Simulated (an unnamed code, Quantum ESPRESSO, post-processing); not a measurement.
Entries from a set of simulations; values are calculated unless marked as measured.

```cif
data_ru15n
_symmetry_space_group_name_H-M 'P 1'
_symmetry_Int_Tables_number 1
_cell_length_a 7.5000
_cell_length_b 7.5000
_cell_length_c 33.7500
_cell_angle_alpha 90.000
_cell_angle_beta 90.000
_cell_angle_gamma 90.000
_cell_volume 1898.44
loop_
_atom_site_label
_atom_site_type_symbol
_atom_site_fract_x
_atom_site_fract_y
_atom_site_fract_z
_atom_site_occupancy
Ru1 Ru 0.50000 0.50000 0.00000 1
Ru2 Ru 0.50000 0.50000 0.06667 1
Ru3 Ru 0.50000 0.50000 0.13333 1
Ru4 Ru 0.50000 0.50000 0.20000 1
Ru5 Ru 0.50000 0.50000 0.26667 1
Ru6 Ru 0.50000 0.50000 0.33333 1
Ru7 Ru 0.50000 0.50000 0.40000 1
Ru8 Ru 0.50000 0.50000 0.46667 1
N9 N 0.71459 0.50000 0.46667 1
Ru10 Ru 0.50000 0.50000 0.53333 1
Ru11 Ru 0.50000 0.50000 0.60000 1
Ru12 Ru 0.50000 0.50000 0.66667 1
Ru13 Ru 0.50000 0.50000 0.73333 1
Ru14 Ru 0.50000 0.50000 0.80000 1
Ru15 Ru 0.50000 0.50000 0.86667 1
Ru16 Ru 0.50000 0.50000 0.93333 1
_calc_subject 'Ballistic transmission: Ru chain with a N atom on top of one atom'
_calc_method 'plane-wave DFT, PBE, GBRV ultrasoft pseudopotentials (and 3 further levels or steps)'
_calc_program 'Quantum ESPRESSO 7.5, the unnamed code and post-processing'
_calc_settings_of_one_run 'cutoff 34 Ry, smearing, Marzari-Vanderbilt smearing, smearing width 0.01 Ry, SCF threshold 1.00e-7 Ry, gbrv-pbe-1.5 potentials, 1×1×3 k-mesh, mpi ranks 4, pools 1, omp threads 1'
_calc_notes 'This run has no spin polarisation although its electron count is odd. The program’s warnings: large negative density. pwcond’s lead, cut out of the junction cell, has fewer channels than the unnamed code’s near 0.6 eV, so its T is in doubt there. The geometry is as built, not relaxed, and the leads are short. The chain ran without spin polarisation; chains of d metals can be magnetic.'
_calc_conductance_from_t_at_the_fermi_level_a_cell '3.67 G₀'
_calc_lead_channels_per_spin '6.00'
_calc_the_same_conductance_by_dft '3.56 G₀'
```

Measured cost of this study's runs, whether or not they are used above (PBE, Ru15N, 16 atoms), on shared hosts:

| program | run | k-mesh | cutoff | hardware | runs | wall time |
| --- | --- | --- | --- | --- | --- | --- |
| unnamed code | SCF and transmission | 1×1×4 | 420 eV | 4 threads of Arm Neoverse V2 | 1 | 56 s |

Each time is that of one step. Some steps read the files of earlier runs, which need not all be listed here.

[Logs are printed without paths, hosts, clocks, repeated set-up lines and the standing remarks that a program may print on its own settings, such as how far it seeks lower states.]

[Hosts, paths, dates, database ids (printed as entryN), source tags and the programs' standing remarks are cut or masked in the printed files.]

[Maps of the electrostatic potential energy from the unnamed code leave out the sawtooth potential of an applied field or a dipole correction, so their vacuum need not be flat; planar profiles and work functions include it.]
